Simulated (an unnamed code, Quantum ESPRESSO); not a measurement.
# H-GeGe-H chair, 1 layer in an electric field, part 2 of 6

How does H-GeGe-H chair, 1 layer respond to a gate-like field without added charge?

Quantum ESPRESSO 7.5; plane-wave DFT, PBE, GBRV ultrasoft pseudopotentials; geometry and cross-check by the unnamed code with PAW datasets.

So far: The structure; Geometry from the unnamed code.

**3. SCF with pw.x: no field**

The zero-field run is the reference. tefield and dipfield are on already, so that all runs share k-points and boundary.

Level of this step: plane-wave DFT, PBE, GBRV ultrasoft pseudopotentials (Quantum ESPRESSO 7.5).

The input, f0.in:

```
&control
  prefix = 'f0'
  outdir = './out'
  pseudo_dir = './pseudo'
  calculation = 'scf'
  tprnfor = .true.
  tefield = .true.
  dipfield = .true.
/
&system
  ibrav = 0
  nat = 4
  ntyp = 2
  ecutwfc = 40
  ecutrho = 200
  occupations = 'smearing'
  smearing = 'fd'
  degauss = 0.004
  edir = 3
  emaxpos = 0.97
  eopreg = 0.04
  eamp = 0.0
/
&electrons
  conv_thr = 1e-09
  mixing_beta = 0.4
  electron_maxstep = 120
  mixing_mode = 'plain'
/
ATOMIC_SPECIES
  H   1.0080  h_pbe_v1.4.uspp.F.UPF
  Ge  72.6300  ge_pbe_v1.4.uspp.F.UPF
CELL_PARAMETERS angstrom
  4.07103439621326 0.00000000000000 0.00000000000000
  -2.03551719810663 3.52561920680093 -0.00000000000000
  0.00000000000000 0.00000000000000 20.82000000000000
ATOMIC_POSITIONS crystal
  H   0.666666666667 0.333333333333 0.407809736513
  Ge  0.666666666667 0.333333333333 0.482334949000
  Ge  0.333333333333 0.666666666667 0.517665050931
  H   0.333333333333 0.666666666667 0.592190263555
K_POINTS automatic
  12 12 1 0 0 0
```

Launch:

```console
> OMP_NUM_THREADS=1 mpirun -n 4 pw.x -nk 4 -in f0.in > f0.out
```

The log of the run:

```text
Program PWSCF v.7.5 starts
[citation notice left out]

     Parallel version (MPI & OpenMP), running on       4 processor cores
     Number of MPI processes:                 4
     Threads/MPI process:                     1

     MPI processes distributed on     1 nodes
[...]
Current dimensions of program PWSCF are:
     Max number of different atomic species (ntypx) = 10
     Max number of k-points (npk) =  40000
     Max angular momentum in pseudopotentials (lmaxx) =  4
     Presently no symmetry can be used with electric field

     K-points division:     npool     =       4
     Subspace diagonalization in iterative solution of the eigenvalue problem:
     a serial algorithm will be used

     G-vector sticks info
     --------------------
     sticks:   dense  smooth     PW     G-vecs:    dense   smooth      PW
     Sum         817     649    211                96381    68955   12419

     Using Slab Decomposition

     bravais-lattice index     =            0
     lattice parameter (alat)  =       7.6931  a.u.
     unit-cell volume          =    2016.5895 (a.u.)^3
     number of atoms/cell      =            4
     number of atomic types    =            2
     number of electrons       =        30.00
     number of Kohn-Sham states=           19
     kinetic-energy cutoff     =      40.0000  Ry
     charge density cutoff     =     200.0000  Ry
     scf convergence threshold =      1.0E-09
     mixing beta               =       0.4000
     number of iterations used =            8  plain     mixing
     Exchange-correlation=  SLA  PW   PBX  PBC
                           (   1   4   3   4   0   0   0)

     celldm(1)=   7.693140  celldm(2)=   0.000000  celldm(3)=   0.000000
     celldm(4)=   0.000000  celldm(5)=   0.000000  celldm(6)=   0.000000

     crystal axes: (cart. coord. in units of alat)
               a(1) = (   1.000000   0.000000   0.000000 )
               a(2) = (  -0.500000   0.866025  -0.000000 )
               a(3) = (   0.000000   0.000000   5.114179 )

     reciprocal axes: (cart. coord. in units 2 pi/alat)
               b(1) = (  1.000000  0.577350 -0.000000 )
               b(2) = (  0.000000  1.154701  0.000000 )
               b(3) = ( -0.000000  0.000000  0.195535 )

     PseudoPot. # 1 for H  read from file:
     ./pseudo/h_pbe_v1.4.uspp.F.UPF
     Pseudo is Ultrasoft, Zval =  1.0
     Generated by new atomic code, or converted to UPF format
     Using radial grid of  615 points,  2 beta functions with:
                l(1) =   0
                l(2) =   0
     Q(r) pseudized with  8 coefficients,  rinner =    0.700

     PseudoPot. # 2 for Ge read from file:
     ./pseudo/ge_pbe_v1.4.uspp.F.UPF
     Pseudo is Ultrasoft + core correction, Zval = 14.0
     Generated by new atomic code, or converted to UPF format
     Using radial grid of  873 points,  6 beta functions with:
                l(1) =   0
                l(2) =   0
                l(3) =   1
                l(4) =   1
                l(5) =   2
                l(6) =   2
     Q(r) pseudized with  8 coefficients,  rinner =    1.400   1.400   1.400
                                                       1.400   1.400

     atomic species   valence    mass     pseudopotential
     H                 1.00     1.00800     H ( 1.00)
     Ge               14.00    72.63000     Ge( 1.00)

     No symmetry found

   Cartesian axes

     site n.     atom                  positions (alat units)
         1        H      tau(   1) = (   0.5000000   0.2886751   2.0856121  )
         2        Ge     tau(   2) = (   0.5000000   0.2886751   2.4667474  )
         3        Ge     tau(   3) = (  -0.0000000   0.5773503   2.6474319  )
         4        H      tau(   4) = (  -0.0000000   0.5773503   3.0285672  )

     number of k points=    74  Fermi-Dirac smearing, width (Ry)=  0.0040
                       cart. coord. in units 2pi/alat
        k(    1) = (   0.0000000   0.0000000   0.0000000), wk =   0.0138889
        k(    2) = (   0.0000000   0.0962250   0.0000000), wk =   0.0277778
        k(    3) = (   0.0000000   0.1924501   0.0000000), wk =   0.0277778
        k(    4) = (   0.0000000   0.2886751   0.0000000), wk =   0.0277778
        k(    5) = (   0.0000000   0.3849002   0.0000000), wk =   0.0277778
        k(    6) = (   0.0000000   0.4811252   0.0000000), wk =   0.0277778
        k(    7) = (   0.0000000  -0.5773503   0.0000000), wk =   0.0138889
        k(    8) = (   0.0833333   0.0481125   0.0000000), wk =   0.0277778
        k(    9) = (   0.0833333   0.1443376   0.0000000), wk =   0.0277778
        k(   10) = (   0.0833333   0.2405626   0.0000000), wk =   0.0277778
[...]
k(   74) = (  -0.5000000  -0.8660254   0.0000000), wk =   0.0138889

     Dense  grid:    96381 G-vectors     FFT dimensions: (  36,  36, 180)

     Smooth grid:    68955 G-vectors     FFT dimensions: (  32,  32, 160)

     Initial potential from superposition of free atoms

     starting charge      29.9982, renormalised to      30.0000

     negative rho (up, down):  3.689E-04 0.000E+00

     Adding external electric field

     Computed dipole along edir(3) :
        Dipole               -0.0000 Ry au,         -0.0000 Debye
        Dipole field         -0.0000 Ry au,

        Potential amp.        0.0000 Ry
        Total length         37.7703 bohr

     Starting wfcs are   20 randomized atomic wfcs

     Self-consistent Calculation

     iteration #  1     ecut=    40.00 Ry     beta= 0.40
     Davidson diagonalization with overlap
     ethr =  1.00E-02,  avg # of iterations =  3.4

     Threshold (ethr) on eigenvalues was too large:
     Diagonalizing with lowered threshold

     Davidson diagonalization with overlap
     ethr =  4.30E-04,  avg # of iterations =  1.4

     negative rho (up, down):  2.241E-04 0.000E+00

     Adding external electric field

     Computed dipole along edir(3) :
        Dipole               -0.0000 Ry au,         -0.0000 Debye
        Dipole field         -0.0000 Ry au,

        Potential amp.        0.0000 Ry
        Total length         37.7703 bohr

     total energy              =    -429.61075710 Ry
     estimated scf accuracy    <       0.13291289 Ry

     iteration #  2     ecut=    40.00 Ry     beta= 0.40
[...]
negative rho (up, down):  2.760E-04 0.000E+00

[...]
Dipole                0.0000 Ry au,          0.0001 Debye
[...]
total energy              =    -429.60196238 Ry
     estimated scf accuracy    <       0.03281227 Ry

     iteration #  3     ecut=    40.00 Ry     beta= 0.40
[...]
negative rho (up, down):  2.261E-04 0.000E+00

[...]
Dipole               -0.0000 Ry au,         -0.0001 Debye
[...]
total energy              =    -429.60450745 Ry
     estimated scf accuracy    <       0.00047230 Ry

     iteration #  4     ecut=    40.00 Ry     beta= 0.40
[...]
negative rho (up, down):  2.147E-04 0.000E+00

[...]
Dipole                0.0001 Ry au,          0.0003 Debye
[...]
total energy              =    -429.60455317 Ry
     estimated scf accuracy    <       0.00006849 Ry

     iteration #  5     ecut=    40.00 Ry     beta= 0.40
[...]
negative rho (up, down):  2.008E-04 0.000E+00

[...]
Dipole               -0.0001 Ry au,         -0.0002 Debye
[...]
total energy              =    -429.60455956 Ry
     estimated scf accuracy    <       0.00000372 Ry

     iteration #  6     ecut=    40.00 Ry     beta= 0.40
[...]
negative rho (up, down):  1.997E-04 0.000E+00

[...]
Dipole                0.0001 Ry au,          0.0004 Debye
[...]
total energy              =    -429.60456033 Ry
     estimated scf accuracy    <       0.00000085 Ry

     iteration #  7     ecut=    40.00 Ry     beta= 0.40
[...]
negative rho (up, down):  2.010E-04 0.000E+00

[...]
Dipole               -0.0001 Ry au,         -0.0002 Debye
[...]
total energy              =    -429.60456059 Ry
     estimated scf accuracy    <       0.00000012 Ry

     iteration #  8     ecut=    40.00 Ry     beta= 0.40
[...]
negative rho (up, down):  2.027E-04 0.000E+00

[...]
Dipole                0.0000 Ry au,          0.0000 Debye
[...]
total energy              =    -429.60456055 Ry
     estimated scf accuracy    <       0.00000004 Ry

     iteration #  9     ecut=    40.00 Ry     beta= 0.40
[...]
negative rho (up, down):  2.040E-04 0.000E+00

[...]
Dipole                0.0000 Ry au,          0.0000 Debye
[...]
total energy              =    -429.60456057 Ry
     estimated scf accuracy    <          3.6E-09 Ry

     iteration # 10     ecut=    40.00 Ry     beta= 0.40
[...]
negative rho (up, down):  2.049E-04 0.000E+00

[...]
Dipole               -0.0000 Ry au,         -0.0000 Debye
[...]
total energy              =    -429.60456058 Ry
     estimated scf accuracy    <          1.2E-09 Ry

     iteration # 11     ecut=    40.00 Ry     beta= 0.40
[...]
negative rho (up, down):  2.064E-04 0.000E+00

[...]
Dipole                0.0000 Ry au,          0.0000 Debye
[...]
End of self-consistent calculation

          k = 0.0000 0.0000 0.0000 (  8677 PWs)   bands (ev):

   -26.8756 -26.8756 -26.8104 -26.8104 -26.7923 -26.7445 -26.6465 -26.6465
   -26.6295 -26.6295 -13.9364  -9.0785  -5.3326  -2.8998  -2.8998  -1.8910
     0.9492   1.2348   1.2348

          k = 0.0000 0.0962 0.0000 (  8657 PWs)   bands (ev):

   -26.8792 -26.8781 -26.8080 -26.8051 -26.7925 -26.7426 -26.6525 -26.6520
   -26.6255 -26.6244 -13.8661  -9.0855  -5.3379  -3.7797  -3.0529  -1.0772
     1.0107   1.0461   1.5005

          k = 0.0000 0.1925 0.0000 (  8607 PWs)   bands (ev):

   -26.8869 -26.8829 -26.8084 -26.7930 -26.7897 -26.7363 -26.6627 -26.6607
   -26.6210 -26.6166 -13.6577  -9.1357  -5.3666  -4.8869  -3.4052  -0.5094
     1.1480   1.2665   1.9833

          k = 0.0000 0.2887 0.0000 (  8599 PWs)   bands (ev):

   -26.8947 -26.8860 -26.8153 -26.7862 -26.7793 -26.7242 -26.6724 -26.6669
   -26.6204 -26.6100 -13.3197  -9.3169  -5.7896  -5.3873  -3.7902  -0.6312
     1.4339   1.5738   2.5508

          k = 0.0000 0.3849 0.0000 (  8604 PWs)   bands (ev):

   -26.9006 -26.8859 -26.8253 -26.7862 -26.7676 -26.7083 -26.6799 -26.6688
   -26.6247 -26.6053 -12.8749  -9.7166  -6.2755  -5.4862  -4.1083  -0.8229
     1.3448   1.7636   2.7207

          k = 0.0000 0.4811 0.0000 (  8608 PWs)   bands (ev):

   -26.9042 -26.8831 -26.8349 -26.7877 -26.7601 -26.6954 -26.6844 -26.6653
   -26.6329 -26.6026 -12.3922 -10.2498  -6.4383  -5.5935  -4.3126  -0.9233
     1.0635   1.8399   3.1977

[...]
the Fermi energy is    -2.3720 ev

!    total energy              =    -429.60456057 Ry
     estimated scf accuracy    <          1.7E-10 Ry
     smearing contrib. (-TS)   =      -0.00000017 Ry
     internal energy E=F+TS    =    -429.60456040 Ry

     The total energy is F=E-TS. E is the sum of the following terms:
     one-electron contribution =   -1392.87283898 Ry
     hartree contribution      =     711.86094076 Ry
     xc contribution           =    -117.94554458 Ry
     ewald contribution        =     369.35288239 Ry
     electric field correction =       0.00000000 Ry

     convergence has been achieved in  11 iterations

     negative rho (up, down):  2.064E-04 0.000E+00

     Forces acting on atoms (cartesian axes, Ry/au):

     atom    1 type  1   force =    -0.00000001    0.00000000   -0.00002526
     atom    2 type  2   force =     0.00000001   -0.00000009    0.00044450
     atom    3 type  2   force =     0.00000001    0.00000008   -0.00043520
     atom    4 type  1   force =    -0.00000001    0.00000001    0.00001596

     Total force =     0.000623     Total SCF correction =     0.000063
     SCF correction compared to forces is large: reduce conv_thr to get better values

[...]
=------------------------------------------------------------------------------=
   JOB DONE.
=------------------------------------------------------------------------------=
[key lines of the parts left out:]
Dipole field          0.0000 Ry au,
```

This step gave:

```
free energy                          : -5845.0678 eV
Fermi energy                         : -2.372 eV
dipole along the normal              : 0 e·Å
valence top, on the run's zero       : -2.900 eV
conduction bottom, on the run's zero : -1.891 eV
gap by band count                    : 1.009 eV
```

By routine:

```csv
routine,calls
PWSCF,1
electrons,1
c_bands,12
cegterg,228
h_psi,890
fftw,26110
vloc_psi,890
sum_band,12
calbec,1194
init_run,1
add_vuspsi,890
s_psi,890
h_psi:calbec,890
wfcinit,1
```

The run needed 11 iterations to bring the estimated error under 1e-09 Ry; the largest force on any atom, held or free, is 0.01 eV/Å.

**4. Potential by pp.x**

plot_num = 11 writes the bare and Hartree potential. It leaves out exchange and correlation, which fade slowly, so it flattens close to the surface.

The input, f0.pot.in:

```
&inputpp
  prefix = 'f0'
  outdir = './out'
  filplot = 'f0.pot.dat'
  plot_num = 11
/
```

Launch:

```console
> OMP_NUM_THREADS=1 mpirun -n 4 pp.x -in f0.pot.in > f0.pot.out
```

This step gave:

| Item | Value |
| --- | --- |
| slope of the potential above | 2.87e-6 eV/Å |
| upper vacuum line continued to the top atoms, over the valence top | 4.947 eV |
| slope of the potential below | -2.22e-6 eV/Å |
| lower vacuum line continued to the bottom atoms, over the valence top | 4.947 eV |
| vacuum level at the upper face over the valence top of the mesh | 4.947 eV |
| vacuum level at the lower face over the valence top of the mesh | 4.947 eV |

The vacuum is flat to 0.1 meV/Å, so its level is well defined. Inside the slab the curve depends on the local part of the pseudopotentials; only the vacuum level has a meaning of its own.

(Continued in part 3 of 6.)

[Logs are printed without paths, hosts, clocks, repeated set-up lines and the standing remarks that a program may print on its own settings, such as how far it seeks lower states.]

[Hosts, paths, dates, database ids (printed as entryN), source tags and the programs' standing remarks are cut or masked in the printed files.]

[Maps of the electrostatic potential energy from the unnamed code leave out the sawtooth potential of an applied field or a dipole correction, so their vacuum need not be flat; planar profiles and work functions include it.]
